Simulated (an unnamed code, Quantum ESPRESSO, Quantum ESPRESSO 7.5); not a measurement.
# Complex bands of KCl, rock salt type, lattice constant set to 6.096 Å

Wanted: the complex band structure of KCl, rock salt type, lattice constant set to 6.096 Å, as for a tunnel barrier.

Program: Quantum ESPRESSO 7.5. Level of theory: plane-wave DFT, LDA, GBRV ultrasoft pseudopotentials (cross-check by the unnamed code with PAW datasets). Results are calculated unless marked as measured.

This is a report of a sequence of runs, with most program output left out.

The structure was built from a prototype and need not be the compound's stable phase.

### Step 1. The starting structure

It takes space group Fm-3m (No. 225, cubic). The conventional cell has a = 6.096 Å, b = 6.096 Å, c = 6.096 Å, α = 90.00°, β = 90.00°, γ = 90.00°. K has 6 Cl at 3.05 Å nearest. Nearest to Cl lie 6 K at 3.05 Å. Farther neighbours and most contacts between anions are not listed.

### Step 2. SCF with pw.x

pwcond needs a cell whose third axis lies along the current and stands perpendicular to the other two.

scf.in reads:

```
&control
  prefix = 'scf'
  outdir = './out'
  pseudo_dir = './pseudo'
  calculation = 'scf'
  tprnfor = .true.
/
&system
  ibrav = 0
  nat = 4
  ntyp = 2
  ecutwfc = 40
  ecutrho = 200
  occupations = 'fixed'
  nbnd = 20
/
&electrons
  conv_thr = 1e-09
  mixing_beta = 0.6
  electron_maxstep = 120
/
ATOMIC_SPECIES
  K   39.0983  k_lda_v1.4.uspp.F.UPF
  Cl  35.4500  cl_lda_v1.4.uspp.F.UPF
CELL_PARAMETERS angstrom
  4.31052293811319 0.00000000000000 0.00000000000000
  0.00000000000000 4.31052293811319 0.00000000000000
  0.00000000000000 0.00000000000000 6.09600000000000
ATOMIC_POSITIONS crystal
  K   0.000000000000 0.000000000000 0.000000000000
  Cl  0.500000000000 0.500000000000 0.000000000000
  K   0.500000000000 0.500000000000 0.500000000000
  Cl  0.000000000000 0.000000000000 0.500000000000
K_POINTS automatic
  6 6 4 0 0 0
```

The run is started by

```bash
$ OMP_NUM_THREADS=1 mpirun -n 2 pw.x -nk 2 -in scf.in > scf.out
```

Run time: 17 s. Hardware: 2 MPI ranks of Intel Xeon 6975P-C (Granite Rapids), shared host; peak memory 0.24 GiB.

This step gave:

| Quantity | Value |
| --- | --- |
| free energy | -2463.7659 eV |
| valence top, on the run's zero | 1.316 eV |
| conduction bottom, on the run's zero | 6.389 eV |
| gap by band count | 5.073 eV |

The program's own clock; routines nest. Time by routine:

```
     routine  wall time (s)  calls
       PWSCF          16.41      1
   electrons          14.72      1
     c_bands          11.29     13
     cegterg           9.75    195
       h_psi           7.06   1356
    vloc_psi           5.53   1356
        fftw           5.35  31440
    sum_band           2.44     13
    init_run           1.39      1
      calbec           1.02   1611
        newd           0.98     13
h_psi:calbec           0.79   1356
  add_vuspsi           0.68   1356
       s_psi           0.66   1356
```

The run needed 12 iterations to bring the estimated error under 1e-09 Ry.

### Step 3. Complex bands with pwcond.x

ikind = 0 solves one period of the crystal for all kz, real and complex, at each energy and k across. ewind and epsproj trim the two-dimensional plane-wave basis; nz1 sets the subslabs.

cbs.in reads:

```
&inputcond
  outdir = './out'
  prefixl = 'scf'
  band_file = 'cbs'
  ikind = 0
  ewind = 4.0
  epsproj = 1e-05
  nz1 = 7
  energy0 = 7.44
  denergy = -0.24
/
4
  0.00000000 0.00000000 1.00000000
  0.50000000 0.00000000 1.00000000
  0.50000000 0.50000000 1.00000000
  0.25000000 0.00000000 1.00000000
40
```

The run is started by

```bash
$ OMP_NUM_THREADS=1 mpirun -n 2 pwcond.x -in cbs.in > cbs.out
```

Wall time 85 s (2 MPI ranks); peak memory 0.15 GiB.

This step gave:

- peak of the smallest κ at the zone centre: 0.356 Å⁻¹
- energy of the peak at the zone centre: 2.4 eV
- peak of the smallest κ at (1/2, 0): 0.553 Å⁻¹
- peak of the smallest κ at (1/2, 1/2): 0.484 Å⁻¹
- peak of the smallest κ at (1/4, 0): 0.431 Å⁻¹

K across = (0, 0) in the cell's reciprocal vectors; values within 0.0025 1/Å of each other count once, columns are sorted by size at each energy, a dash where no further value was kept. Im kz of the slowest decaying states against energy, zero at the highest filled level of the SCF mesh:

```
energy (eV)  decay 1 (Å⁻¹)  decay 2 (Å⁻¹)  decay 3 (Å⁻¹)
      -1.92          0.452           1.06           1.50
      -1.68          0.414           1.03           1.48
      -1.44          0.365          0.988           1.46
      -1.20          0.297          0.944           1.44
      -0.96          0.173           0.89           1.41
      -0.72          0.139          0.821           1.39
      -0.48          0.312          0.717           1.37
      -0.24          0.382          0.803           1.34
       0.00          0.023           0.03          0.426
       0.24          0.178          0.441          0.458
       0.72          0.274          0.501          0.609
       0.96          0.301          0.516          0.647
       1.20          0.321          0.529          0.672
       1.44          0.335          0.539          0.689
       1.68          0.345          0.547            0.7
       1.92          0.351          0.553          0.707
       2.16          0.355          0.558           0.71
       2.40          0.356          0.561          0.711
       2.64          0.354          0.564          0.709
       2.88           0.35          0.565          0.705
       3.12          0.344          0.566          0.699
       3.36          0.334          0.565          0.692
       3.60          0.321          0.564          0.683
       3.84          0.304          0.561          0.673
       4.08          0.283          0.558          0.661
       4.32          0.255          0.554          0.648
       4.56          0.218           0.55          0.633
       4.80          0.165          0.544          0.617
       5.28          0.492          0.531          0.581
       5.52          0.411          0.524           0.56
       5.76          0.307          0.515          0.538
       6.00          0.136          0.506          0.513
       6.24          0.487          0.496          0.598
       6.48          0.458          0.485          0.565
       6.72          0.425          0.473          0.533
       6.96          0.389          0.459          0.501
       7.20          0.348          0.445          0.469
       7.44            0.3           0.43          0.436
```

K across = (0, 0) in the cell's reciprocal vectors. Table of Re kz of states that move upwards by energy, zero at the highest filled level of the SCF mesh:

```
energy (eV)  channel 1 (Å⁻¹)  channel 2 (Å⁻¹)  channel 3 (Å⁻¹)
      -1.92                -                -                -
      -1.44                -                -                -
      -0.96                -                -                -
      -0.48           -0.316                -                -
      -0.24           -0.202            0.188            0.188
       0.00                -                -                -
       0.24                -                -                -
       0.72                -                -                -
       1.20                -                -                -
       1.68                -                -                -
       2.16                -                -                -
       2.64                -                -                -
       2.88                -                -                -
       3.36                -                -                -
       3.84                -                -                -
       4.32                -                -                -
       4.80                -                -                -
       5.28            0.155                -                -
       5.76            0.302                -                -
       6.00            0.363                -                -
       6.48            0.374            0.478                -
       6.96           -0.474           -0.442                -
       7.44           -0.332           -0.321                -
```

K across = (1/2, 0) in the cell's reciprocal vectors; values within 0.0025 1/Å of each other count once, columns are sorted by size at each energy, a dash where no further value was kept. The Im kz of the slowest decaying states by energy, zero at the highest filled level of the SCF mesh:

```
energy (eV)  decay 1 (Å⁻¹)  decay 2 (Å⁻¹)  decay 3 (Å⁻¹)
      -1.92          0.386          0.941           1.00
      -1.68          0.319          0.901          0.962
      -1.44          0.202          0.854          0.916
      -1.20          0.797          0.861           1.79
      -0.96          0.148          0.723          0.789
      -0.72          0.296          0.608          0.679
      -0.48          0.307          0.388              -
      -0.24          0.349          0.553           0.58
       0.00          0.409          0.655          0.703
       0.24           0.44           0.71          0.764
       0.72          0.481          0.767          0.827
       0.96          0.496          0.783          0.845
       1.20          0.508          0.794          0.857
       1.44          0.517          0.801          0.865
       1.68          0.525          0.805          0.871
       1.92          0.531          0.806          0.874
       2.16          0.536          0.805          0.875
       2.40          0.539          0.802          0.874
       2.64          0.542          0.798          0.871
       2.88          0.543          0.792          0.867
       3.12          0.544          0.784          0.862
       3.36          0.544          0.776          0.856
       3.60          0.543          0.765          0.848
       3.84          0.542          0.753           0.84
       4.08           0.54           0.74          0.831
       4.32          0.537          0.724           0.82
       4.56          0.535          0.707          0.809
       4.80          0.532          0.688          0.797
       5.28           0.53          0.638          0.769
       5.52          0.536          0.602          0.754
       5.76          0.553          0.738           1.02
       6.00          0.534           0.72          0.978
       6.24          0.512          0.702          0.933
       6.48          0.487          0.682          0.885
       6.72          0.456          0.661          0.833
       6.96          0.414          0.639          0.779
       7.20          0.351          0.615          0.722
       7.44          0.163          0.589          0.664
```

K across = (1/2, 1/2) in the cell's reciprocal vectors; values within 0.0025 1/Å of each other count once, columns are sorted by size at each energy, a dash where no further value was kept. Table of Im kz of the slowest decaying states by energy, zero at the highest filled level of the SCF mesh:

```
energy (eV)  decay 1 (Å⁻¹)  decay 2 (Å⁻¹)  decay 3 (Å⁻¹)
      -1.92          0.479          0.995           1.86
      -1.44          0.408          0.901           1.82
      -0.96          0.288          0.532          0.954
      -0.48           1.07           1.75           2.03
      -0.24          0.065          0.086            1.1
       0.00           0.24          0.339           1.12
       0.24          0.309          0.431           1.14
       0.72          0.386          0.519           1.16
       1.20          0.429          0.556           1.17
       1.68          0.455          0.569           1.18
       2.16          0.471          0.568           1.18
       2.64           0.48          0.555           1.17
       2.88          0.483          0.545           1.17
       3.36          0.483          0.519           1.16
       3.84          0.479          0.484           1.15
       4.32           0.44          0.471           1.14
       4.80          0.383          0.459           1.12
       5.28          0.307          0.442           1.10
       5.76          0.193          0.421           1.08
       6.00          0.084          0.409           1.07
       6.48          0.379           1.03           1.05
       6.96           0.34          0.953           1.02
       7.44           0.29          0.871          0.994
```

K across = (1/4, 0) in the cell's reciprocal vectors; values within 0.0025 1/Å of each other count once, columns are sorted by size at each energy, a dash where no further value was kept. The Im kz of the slowest decaying states by energy, zero at the highest filled level of the SCF mesh:

```
energy (eV)  decay 1 (Å⁻¹)  decay 2 (Å⁻¹)  decay 3 (Å⁻¹)
      -1.92          0.427              1           1.03
      -1.44          0.319          0.921          0.952
      -0.96          0.808          0.841           1.52
      -0.48           0.15          0.606          0.613
      -0.24          0.347           0.51          0.724
       0.00          0.188          0.455          0.484
       0.24          0.279          0.494          0.584
       0.72          0.355           0.52          0.672
       1.20          0.394          0.541           0.71
       1.68          0.416          0.555          0.726
       2.16          0.427          0.564          0.728
       2.64          0.431          0.568          0.721
       2.88           0.43          0.569          0.715
       3.36          0.424          0.568          0.697
       3.84           0.41          0.564          0.674
       4.32          0.388          0.556          0.644
       4.80          0.354          0.546          0.607
       5.28          0.301          0.532          0.564
       5.76          0.204          0.514          0.595
       6.00          0.099          0.486          0.506
       6.48          0.423          0.436          0.484
       6.96          0.347          0.458          0.463
       7.44          0.115          0.235          0.391
```

The program's own clock; routines nest. Time by routine:

```
     routine  wall time (s)  calls
      PWCOND          84.54      1
scatter_forw          52.24    160
      compbs          30.57    160
    compbs_2          28.69    160
       local           1.07      4
        init           0.64      1
       poten           0.12      1
```

### Step 4. Complex bands with pwcond.x, with ewind = 2.0 and epsproj = 0.001

How much does a setting matter? One run is repeated with a change.

cbs.w.in is the input of step 3 with these lines changed:

```diff
@@ -3,6 +3,6 @@
   prefixl = 'scf'
-  band_file = 'cbs'
+  band_file = 'cbs.w'
   ikind = 0
-  ewind = 4.0
-  epsproj = 1e-05
+  ewind = 2.0
+  epsproj = 0.001
   nz1 = 7
```

The run is started by

```bash
$ OMP_NUM_THREADS=1 mpirun -n 2 pwcond.x -in cbs.w.in > cbs.w.out
```

The job ended after 32 s (2 MPI ranks; peak memory 0.13 GiB; 63 s of CPU time).

The changed values were drawn from a wide range, not chosen for quality; the comparison shows what they did here together.

Beside the run it was changed from:

```
                                       quantity  this run  unchanged run  difference
peak of the smallest κ at the zone centre (Å⁻¹)     0.356          0.356           0
     peak of the smallest κ at (1/2, 1/2) (Å⁻¹)     0.484          0.484           0
                                  wall time (s)        32             85
```

At one or more of the first three k points this run gives no bounded stop band to compare.

The physical values in this table stay within 0.05 %.

[end of part 1 of 2]

[Logs are printed without paths, hosts, clocks, repeated set-up lines and the standing remarks that a program may print on its own settings, such as how far it seeks lower states.]

[Hosts, paths, dates, database ids (printed as entryN), source tags and the programs' standing remarks are cut or masked in the printed files.]

[Maps of the electrostatic potential energy from the unnamed code leave out the sawtooth potential of an applied field or a dipole correction, so their vacuum need not be flat; planar profiles and work functions include it.]
